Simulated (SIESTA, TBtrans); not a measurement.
## 5 atomic layers of AlAs(001), As-terminated, between Pd(100) leads (relaxed at zero bias, lead layers held): electron transport

Which level of theory is enough for the transmission of 5 atomic layers of AlAs(001), As-terminated, between Pd(100) leads (relaxed at zero bias, lead layers held)? The current runs along the third cell vector; the first and last atoms are layers of the leads.

Main program and level: SIESTA 5.4.2 and TBtrans 5.4.2; PBE, numerical atomic orbitals (DZP), PseudoDojo norm-conserving files converted to PSML; other levels are named step by step, in the first sound run; inputs show where later runs differ.

In doubt: a PseudoDojo file used here is known to give poor structures and forces, which bears on pressures, cells, forces and phonons.

## Step 1: Starting point

The cell holds 31 atoms: 26 Pd, 3 As and 2 Al. Cell: a = 3.940 Å, b = 3.940 Å, c = 33.087 Å, α = 90.0°, β = 90.0°, γ = 90.0°. Regions: left electrode layer, 8 atoms (8 Pd); scattering region, 15 atoms (10 Pd, 3 As and 2 Al); right electrode layer, 8 atoms (8 Pd). The structure's axis is c.

## Step 2: Relaxation with the leads held

Contact distances set the coupling to the leads, so they are relaxed before any transport step; the lead layers are held so that they stay copies of the electrode cell.

The input, RELAX.fdf:

```
SystemLabel RELAX
NumberOfAtoms 31
NumberOfSpecies 3
%block ChemicalSpeciesLabel
  1 46 Pd
  2 33 As
  3 13 Al
%endblock ChemicalSpeciesLabel
LatticeConstant 1.0 Ang
%block LatticeVectors
  3.940000 0.000000 0.000000
  0.000000 3.940000 0.000000
  0.000000 0.000000 33.086943
%endblock LatticeVectors
AtomicCoordinatesFormat Ang
%block AtomicCoordinatesAndAtomicSpecies
  0.000000 0.000000 0.985000 1
  1.970000 1.970000 0.985000 1
  1.970000 0.000000 2.955000 1
  0.000000 1.970000 2.955000 1
  0.000000 0.000000 4.925000 1
  1.970000 1.970000 4.925000 1
  1.970000 0.000000 6.895000 1
  0.000000 1.970000 6.895000 1
  0.000000 0.000000 8.865000 1
  1.970000 1.970000 8.865000 1
  1.970000 0.000000 10.835000 1
  0.000000 1.970000 10.835000 1
  0.000000 0.000000 12.622372 2
  1.970000 0.000000 14.090422 3
  1.970000 1.970000 15.558472 2
  0.000000 1.970000 17.026521 3
  0.000000 0.000000 18.494571 2
  1.970000 0.000000 20.281943 1
  0.000000 1.970000 20.281943 1
  0.000000 0.000000 22.251943 1
  1.970000 1.970000 22.251943 1
  1.970000 0.000000 24.221943 1
  0.000000 1.970000 24.221943 1
  0.000000 0.000000 26.191943 1
  1.970000 1.970000 26.191943 1
  1.970000 0.000000 28.161943 1
  0.000000 1.970000 28.161943 1
  0.000000 0.000000 30.131943 1
  1.970000 1.970000 30.131943 1
  1.970000 0.000000 32.101943 1
  0.000000 1.970000 32.101943 1
%endblock AtomicCoordinatesAndAtomicSpecies
XC.Functional GGA
XC.Authors PBE
PAO.BasisSize DZP
PAO.EnergyShift 0.01 Ry
PAO.SplitNorm 0.15
Mesh.Cutoff 200 Ry
ElectronicTemperature 1200 K
Spin non-polarized
MaxSCFIterations 100
SCF.MustConverge false
SCF.DM.Tolerance 0.001
SCF.H.Tolerance 0.01 eV
SCF.Mixer.Method Pulay
SCF.Mixer.Weight 0.1
SCF.Mixer.History 8
WriteMullikenPop 1
%block kgrid.MonkhorstPack
  4 0 0 0.0
  0 4 0 0.0
  0 0 1 0.0
%endblock kgrid.MonkhorstPack
Diag.ParallelOverK true
MD.TypeOfRun Broyden
MD.Steps 14
MD.MaxForceTol 0.1 eV/Ang
MD.MaxDispl 0.15 Ang
Geometry.Must.Converge false
WriteForces true
WriteMDXmol true
%block Geometry.Constraints
  atom [1 -- 8]
  atom [24 -- 31]
%endblock Geometry.Constraints
```

Started as:

```console
$ OMP_NUM_THREADS=1 mpirun -n 4 siesta RELAX.fdf > relax.out
```

Output:

```text
[set-up: chosen lines alone; mixer, timer, moment and ruler lines and repeats of a warning are left out throughout]
                           *  WELCOME TO SIESTA  *
reinit: Reading from file RELAX.fdf
reinit: System Label: RELAX
Semicore shell(s) with  8 electrons included in the valence for Pd
Semicore shell(s) with 10 electrons included in the valence for As
%block PAO.Basis                 # Define Basis set
# WARNING: This information might be incomplete!
Pd                    5                    # Species label, number of l-shells
 n=4   0   1                         # n, l, Nzeta
   2.568
   1.000
 n=5   0   2                         # n, l, Nzeta
   7.504      5.540
   1.000      1.000
 n=4   1   1                         # n, l, Nzeta
   2.914
   1.000
 n=5   1   1                         # n, l, Nzeta
   7.504
   1.000
 n=4   2   2                         # n, l, Nzeta
   4.908      3.224
   1.000      1.000
As                    4                    # Species label, number of l-shells
 n=4   0   2                         # n, l, Nzeta
   4.878      3.442
   1.000      1.000
 n=4   1   2                         # n, l, Nzeta
   6.330      4.543
   1.000      1.000
 n=3   2   1                         # n, l, Nzeta
   2.547
   1.000
 n=4   2   1                         # n, l, Nzeta
   6.330
   1.000
Al                    2                    # Species label, number of l-shells
 n=3   0   2                         # n, l, Nzeta
   6.130      4.449
   1.000      1.000
 n=3   1   2 P   1                   # n, l, Nzeta, Polarization, NzetaPol
   7.969      5.883
   1.000      1.000
%endblock PAO.Basis
siesta: System type = bulk
initatomlists: Number of atoms, orbitals, and projectors:     31   574   558
redata: Spin configuration                          = none
redata: Mesh Cutoff                                 =   200.0000 Ry
redata: Max. number of SCF Iter                     =      100
Total number of electrons:   519.000000
siesta: k-grid: Number of k-points = 11
  [ 1 -- 8 ]
  [ 24 -- 31 ]
                        Begin Broyden opt. move =      0
Attempting to read DM from file... Failed...
InitMesh: MESH = 36 x 36 x 288 = 373248
InitMesh: Mesh cutoff (required, used) =   200.000   209.399 Ry
[...]
iscf     Eharris(eV)        E_KS(eV)     FreeEng(eV)     dDmax    Ef(eV) dHmax(eV)
   scf:    1  -104348.731001  -104560.061033  -104561.623799  1.293219 -4.767139 47.240560
   scf:    2   -60310.344323   -90315.639194   -90316.719736  1.231491 -2.872704814.976212
   scf:    3  -101346.800875  -104255.714432  -104256.966322  1.150214 -4.430904 96.848593
   scf:    4  -104601.044751  -104610.596410  -104612.239689  0.238996 -4.793087  7.216605
   scf:    5  -104532.053607  -104585.576851  -104587.212909  0.038475 -4.816941 33.229867
   scf:    6  -104608.214696  -104610.414033  -104612.053432  0.054092 -4.884741  9.992808
   scf:    7  -104610.751988  -104612.627739  -104614.262108  0.024782 -4.918229  3.947196
   scf:    8  -104610.607339  -104612.760048  -104614.394016  0.045389 -5.010835  4.154731
   scf:    9  -104612.434173  -104613.319065  -104614.951277  0.023456 -5.049850  2.517058
   scf:   10  -104613.584895  -104613.673595  -104615.294869  0.019052 -5.096452  2.524800
   scf:   11  -104613.583113  -104613.858640  -104615.480098  0.010430 -5.086496  1.432500
   scf:   12  -104613.945965  -104613.929506  -104615.546026  0.011895 -5.130377  0.322779
[... 87 or more further cycles, with the geometry moves between them ...]
   scf:    8  -104614.343991  -104614.207746  -104615.782798  0.005134 -5.100804  0.662430
   scf:    9  -104613.966976  -104614.147463  -104615.721683  0.002751 -5.102855  1.887729
   scf:   10  -104614.205890  -104614.216179  -104615.790976  0.001952 -5.101664  0.176460
   scf:   11  -104614.215581  -104614.216235  -104615.791381  0.000607 -5.101711  0.106883
   scf:   12  -104614.216596  -104614.216571  -104615.791714  0.000307 -5.101783  0.050329
   scf:   13  -104614.216407  -104614.216520  -104615.791783  0.000220 -5.101835  0.026476
   scf:   14  -104614.216461  -104614.216495  -104615.791792  0.000067 -5.101828  0.022798
   scf:   15  -104614.216413  -104614.216455  -104615.791800  0.000043 -5.101816  0.018742
   scf:   16  -104614.216402  -104614.216430  -104615.791804  0.000042 -5.101817  0.017661
   scf:   17  -104614.216402  -104614.216419  -104615.791804  0.000038 -5.101821  0.017842
   scf:   18  -104614.216093  -104614.216275  -104615.791804  0.000156 -5.101822  0.026061
   scf:   19  -104614.216403  -104614.216349  -104615.791815  0.000082 -5.101818  0.006559
SCF Convergence by DM+H criterion
max |DM_out - DM_in|         :     0.0000820095
max |H_out - H_in|      (eV) :     0.0065592276
SCF cycle converged after 19 iterations
[...]
siesta: E_KS(eV) =          -104614.2163
[...]
Max    0.058267    constrained
[...]
outcoor: Relaxed atomic coordinates (Ang):
[...]
siesta: Final energy (eV):
siesta:  Band Struct. =  -16634.486184
siesta:       Kinetic =   38387.131663
siesta:       Hartree =   95111.310934
siesta:         Edftu =       0.000000
siesta:       Eso     =       0.000000
siesta:    Ext. field =       0.000000
siesta:         Exch. =  -16003.060123
siesta:         Corr. =    -955.413492
siesta:     Bulk bias =       0.000000
siesta:   Exch.-corr. =  -16958.473615
siesta:  Ion-electron = -231505.538930
siesta:       Ion-ion =   10351.353601
siesta:       Ekinion =       0.000000
siesta: D3 dispersion =       0.000000
siesta:         Total = -104614.216349
siesta:         Fermi =      -5.101818
siesta: Atomic forces (eV/Ang):
siesta:      1   -0.000000   -0.000000    0.014327
siesta:      2   -0.000000    0.000000   -0.005426
siesta:      3   -0.000000    0.000000   -0.030984
siesta:      4   -0.000000    0.000000   -0.012356
siesta:      5   -0.000000   -0.000000   -0.036141
siesta:      6    0.000000    0.000000    0.034894
siesta:      7   -0.000000    0.000000    0.106316
siesta:      8   -0.000000   -0.000000    0.011094
siesta:      9   -0.000000    0.000000   -0.017913
siesta:     10    0.000000    0.000000    0.011413
siesta:     11    0.000000    0.000000    0.000506
siesta:     12   -0.000000    0.000000   -0.000254
siesta:     13   -0.000001    0.000000    0.037024
siesta:     14    0.000000   -0.000000    0.011168
siesta:     15    0.000000   -0.000000    0.001325
siesta:     16   -0.000000   -0.000000   -0.007454
siesta:     17   -0.000000    0.000002   -0.040906
siesta:     18   -0.000000    0.000000    0.000683
siesta:     19    0.000000   -0.000000   -0.006346
siesta:     20    0.000000    0.000000    0.012814
siesta:     21    0.000000    0.000000   -0.015596
siesta:     22   -0.000000   -0.000000   -0.058267
siesta:     23    0.000000   -0.000000   -0.054769
siesta:     24    0.000000    0.000000    0.020526
siesta:     25    0.000000    0.000000   -0.049056
siesta:     26    0.000000   -0.000000    0.007406
siesta:     27   -0.000000   -0.000000    0.027443
siesta:     28    0.000000    0.000000   -0.006149
siesta:     29    0.000000    0.000000    0.013588
siesta:     30   -0.000000    0.000000    0.008780
siesta:     31    0.000000   -0.000000    0.003715
siesta: ----------------------------------------
siesta:    Tot   -0.000000    0.000003   -0.018600
[...]
WARNING: BASIS_ENTHALPY and BASIS_HARRIS_ENTHALPY files are deprecated. They will be removed in future releases.
[...]
Mulliken Atomic Populations:
Atom #   charge [q] valence [e]  Species
     1    -0.000239   18.000239  Pd
     2    -0.001510   18.001510  Pd
     3     0.001073   17.998927  Pd
     4     0.002102   17.997898  Pd
     5     0.001013   17.998987  Pd
     6    -0.000076   18.000076  Pd
     7     0.001724   17.998276  Pd
     8     0.009469   17.990531  Pd
     9    -0.097350   18.097350  Pd
    10    -0.001435   18.001435  Pd
    11     0.037546   17.962454  Pd
    12    -0.068808   18.068808  Pd
    13     0.330262   14.669738  As
    14    -0.558015    3.558015  Al
    15     0.689111   14.310889  As
    16    -0.559352    3.559352  Al
    17     0.330873   14.669127  As
    18    -0.068083   18.068083  Pd
    19     0.037387   17.962613  Pd
    20    -0.097667   18.097667  Pd
    21    -0.001928   18.001928  Pd
    22     0.009203   17.990797  Pd
    23     0.001994   17.998006  Pd
    24     0.000823   17.999177  Pd
    25     0.000007   17.999993  Pd
    26     0.001810   17.998190  Pd
    27     0.001726   17.998274  Pd
    28     0.000329   17.999671  Pd
    29    -0.000912   18.000912  Pd
    30    -0.000569   18.000569  Pd
    31    -0.000505   18.000505  Pd
--------------------
 Total    -0.000000
[...]
Job completed
Job completed
```

Wall time 7.1 min (4 MPI ranks of Arm Neoverse V1, shared host); peak memory 1.3 GiB.

Step by step:

| step | energy less that of the first step (eV) |
| --- | --- |
| 1 | 0.0000 |
| 2 | -0.1046 |
| 3 | -0.2769 |
| 4 | -0.2778 |

The atoms that moved most (Å):

| atom | dx | dy | dz | length |
| --- | --- | --- | --- | --- |
| Pd12 | 0.000 | 0.000 | 0.110 | 0.110 |
| Pd18 | 0.000 | 0.000 | -0.110 | 0.110 |
| As13 | 0.000 | 0.000 | -0.098 | 0.098 |
| As17 | 0.000 | 0.000 | 0.098 | 0.098 |
| Pd9 | 0.000 | 0.000 | 0.037 | 0.037 |
| Pd20 | 0.000 | 0.000 | -0.036 | 0.036 |
| Al16 | 0.000 | 0.000 | 0.021 | 0.021 |
| Al14 | 0.000 | 0.000 | -0.020 | 0.020 |

Final coordinates:

```xyz
31
Lattice="3.9400 0.0000 0.0000 0.0000 3.9400 0.0000 0.0000 0.0000 33.0869" Properties=species:S:1:pos:R:3 pbc="T T T"
Pd    0.0000    0.0000    0.9850
Pd    1.9700    1.9700    0.9850
Pd    1.9700    0.0000    2.9550
Pd    0.0000    1.9700    2.9550
Pd    0.0000    0.0000    4.9250
Pd    1.9700    1.9700    4.9250
Pd    1.9700    0.0000    6.8950
Pd    0.0000    1.9700    6.8950
Pd    0.0000    0.0000    8.9023
Pd    1.9700    1.9700    8.8512
Pd    1.9700    0.0000   10.8295
Pd    0.0000    1.9700   10.9450
As    0.0000    0.0000   12.5240
Al    1.9700    0.0000   14.0705
As    1.9700    1.9700   15.5596
Al    0.0000    1.9700   17.0477
As    0.0000    0.0000   18.5921
Pd    1.9700    0.0000   20.1722
Pd    0.0000    1.9700   20.2885
Pd    0.0000    0.0000   22.2159
Pd    1.9700    1.9700   22.2649
Pd    1.9700    0.0000   24.2268
Pd    0.0000    1.9700   24.2149
Pd    0.0000    0.0000   26.1919
Pd    1.9700    1.9700   26.1919
Pd    1.9700    0.0000   28.1619
Pd    0.0000    1.9700   28.1619
Pd    0.0000    0.0000   30.1319
Pd    1.9700    1.9700   30.1319
Pd    1.9700    0.0000   32.1019
Pd    0.0000    1.9700   32.1019
```

Numbers from this step:

* free energy: -104615.7918 eV
* Fermi energy: -5.102 eV
* orbitals: 574
* largest force component on a free atom: 0.05827 eV/Å
* geometry steps: 5

The path lists 4 of the run's 5 geometries; the energy of the last one is missing from the table. From the first geometry to the last the energy changes by -0.289 eV.

## Step 3: One principal layer of the lead

This step: PBE, numerical atomic orbitals (DZP), PseudoDojo norm-conserving files converted to PSML; periodic bulk run (SIESTA 5.4.2).

System of this step: principal layer of the lead. The cell holds 8 atoms: 8 Pd. Cell: a = 3.940 Å, b = 3.940 Å, c = 7.880 Å, α = 90.0°, β = 90.0°, γ = 90.0°. The structure's axis is c.

First the electrode alone: a periodic run of one principal layer, saved for the self-energies. Its Fermi level is the reference for all that follows.

The input, ELEC.fdf:

```
SystemLabel ELEC
NumberOfAtoms 8
NumberOfSpecies 3
%block ChemicalSpeciesLabel
  1 46 Pd
  2 33 As
  3 13 Al
%endblock ChemicalSpeciesLabel
LatticeConstant 1.0 Ang
%block LatticeVectors
  3.940000 0.000000 0.000000
  0.000000 3.940000 0.000000
  0.000000 0.000000 7.880000
%endblock LatticeVectors
AtomicCoordinatesFormat Ang
%block AtomicCoordinatesAndAtomicSpecies
  0.000000 0.000000 0.985000 1
  1.970000 1.970000 0.985000 1
  1.970000 0.000000 2.955000 1
  0.000000 1.970000 2.955000 1
  0.000000 0.000000 4.925000 1
  1.970000 1.970000 4.925000 1
  1.970000 0.000000 6.895000 1
  0.000000 1.970000 6.895000 1
%endblock AtomicCoordinatesAndAtomicSpecies
XC.Functional GGA
XC.Authors PBE
PAO.BasisSize DZP
PAO.EnergyShift 0.01 Ry
PAO.SplitNorm 0.15
Mesh.Cutoff 300 Ry
ElectronicTemperature 300 K
Spin non-polarized
MaxSCFIterations 200
SCF.MustConverge true
SCF.DM.Tolerance 0.0001
SCF.H.Tolerance 0.001 eV
SCF.Mixer.Method Pulay
SCF.Mixer.Weight 0.05
SCF.Mixer.History 10
WriteMullikenPop 1
%block kgrid.MonkhorstPack
  8 0 0 0.0
  0 8 0 0.0
  0 0 12 0.0
%endblock kgrid.MonkhorstPack
Diag.ParallelOverK true
TS.HS.Save true
TS.DE.Save true
```

Started as:

```console
$ OMP_NUM_THREADS=1 mpirun -n 4 siesta ELEC.fdf > periodic.lead.out
```

Output:

```text
[set-up: chosen lines alone; mixer, timer, moment and ruler lines and repeats of a warning are left out throughout]
                           *  WELCOME TO SIESTA  *
reinit: Reading from file ELEC.fdf
reinit: System Label: ELEC
Semicore shell(s) with  8 electrons included in the valence for Pd
Semicore shell(s) with 10 electrons included in the valence for As
%block PAO.Basis                 # Define Basis set
# WARNING: This information might be incomplete!
Pd                    5                    # Species label, number of l-shells
 n=4   0   1                         # n, l, Nzeta
   2.568
   1.000
 n=5   0   2                         # n, l, Nzeta
   7.504      5.540
   1.000      1.000
 n=4   1   1                         # n, l, Nzeta
   2.914
   1.000
 n=5   1   1                         # n, l, Nzeta
   7.504
   1.000
 n=4   2   2                         # n, l, Nzeta
   4.908      3.224
   1.000      1.000
As                    4                    # Species label, number of l-shells
 n=4   0   2                         # n, l, Nzeta
   4.878      3.442
   1.000      1.000
 n=4   1   2                         # n, l, Nzeta
   6.330      4.543
   1.000      1.000
 n=3   2   1                         # n, l, Nzeta
   2.547
   1.000
 n=4   2   1                         # n, l, Nzeta
   6.330
   1.000
Al                    2                    # Species label, number of l-shells
 n=3   0   2                         # n, l, Nzeta
   6.130      4.449
   1.000      1.000
 n=3   1   2 P   1                   # n, l, Nzeta, Polarization, NzetaPol
   7.969      5.883
   1.000      1.000
%endblock PAO.Basis
siesta: System type = bulk
initatomlists: Number of atoms, orbitals, and projectors:      8   152   144
redata: Spin configuration                          = none
redata: Mesh Cutoff                                 =   300.0000 Ry
redata: Max. number of SCF Iter                     =      200
Total number of electrons:   144.000000
siesta: k-grid: Number of k-points = 424
Attempting to read DM from file... Failed...
InitMesh: MESH = 48 x 48 x 90 = 207360
InitMesh: Mesh cutoff (required, used) =   300.000   360.524 Ry
[...]
iscf     Eharris(eV)        E_KS(eV)     FreeEng(eV)     dDmax    Ef(eV) dHmax(eV)
   scf:    1   -29450.066745   -29485.292289   -29485.331885  0.466571 -4.824968  2.659064
   scf:    2   -29486.029108   -29485.668582   -29485.708199  0.018758 -4.911695  2.321378
   scf:    3   -29487.309479   -29486.851105   -29486.894308  0.125806 -5.512921  0.027051
   scf:    4   -29486.844147   -29486.848242   -29486.892102  0.005801 -5.543916  0.088212
   scf:    5   -29486.850481   -29486.850116   -29486.894755  0.006351 -5.534620  0.002425
   scf:    6   -29486.848281   -29486.849373   -29486.894194  0.002843 -5.549142  0.050518
   scf:    7   -29486.850560   -29486.850156   -29486.894755  0.002949 -5.534422  0.003205
   scf:    8   -29486.850127   -29486.850142   -29486.894756  0.000171 -5.535401  0.000379
mix: Pulay -- inversion failed, > SVD [rank/size] 4 / 7
   scf:    9   -29486.850152   -29486.850147   -29486.894757  0.000037 -5.535517  0.000171
SCF Convergence by DM+H criterion
max |DM_out - DM_in|         :     0.0000367670
max |H_out - H_in|      (eV) :     0.0001705809
SCF cycle converged after 9 iterations
[...]
siesta: E_KS(eV) =           -29486.8501
[...]
Max    0.006461    constrained
[...]
siesta: Final energy (eV):
siesta:  Band Struct. =   -4726.571936
siesta:       Kinetic =    9874.526635
siesta:       Hartree =    5747.681278
siesta:         Edftu =       0.000000
siesta:       Eso     =       0.000000
siesta:    Ext. field =       0.000000
siesta:         Exch. =   -4340.853594
siesta:         Corr. =    -261.008606
siesta:     Bulk bias =       0.000000
siesta:   Exch.-corr. =   -4601.862201
siesta:  Ion-electron =  -22291.705460
siesta:       Ion-ion =  -18215.490399
siesta:       Ekinion =       0.000000
siesta: D3 dispersion =       0.000000
siesta:         Total =  -29486.850147
siesta:         Fermi =      -5.535517
[...]
WARNING: BASIS_ENTHALPY and BASIS_HARRIS_ENTHALPY files are deprecated. They will be removed in future releases.
[...]
Mulliken Atomic Populations:
Atom #   charge [q] valence [e]  Species
     1     0.000000   18.000000  Pd
     2     0.000000   18.000000  Pd
     3     0.000000   18.000000  Pd
     4     0.000000   18.000000  Pd
     5    -0.000000   18.000000  Pd
     6    -0.000000   18.000000  Pd
     7    -0.000000   18.000000  Pd
     8    -0.000000   18.000000  Pd
--------------------
 Total    -0.000000
[...]
Job completed
Job completed
```

It took 32 s on 4 MPI ranks; peak memory 0.89 GiB.

Numbers from this step:

* free energy: -29486.8948 eV
* Fermi energy: -5.536 eV
* orbitals: 152
* largest coupling past the next principal layer: 0 eV

SIESTA lists orbital radii in bohr. The longest on the lead's atoms, 7.50 bohr, is 3.97 Å, so two such orbitals overlap up to 7.94 Å; the nearest atoms of layers two apart are 10.05 Å apart. The projectors of the pseudopotentials let the Hamiltonian reach a little farther than the overlap.

A principal layer may touch only the next one. The stored Hamiltonian has no element past the next layer.

(Part 1 of 3 ends here.)

[Logs are printed without paths, hosts, clocks, repeated set-up lines and the standing remarks that a program may print on its own settings, such as how far it seeks lower states.]

[Hosts, paths, dates, database ids (printed as entryN), source tags and the programs' standing remarks are cut or masked in the printed files.]

[The hand estimate by Mott's formula is printed only where it lies within 25 % of the full integral.]
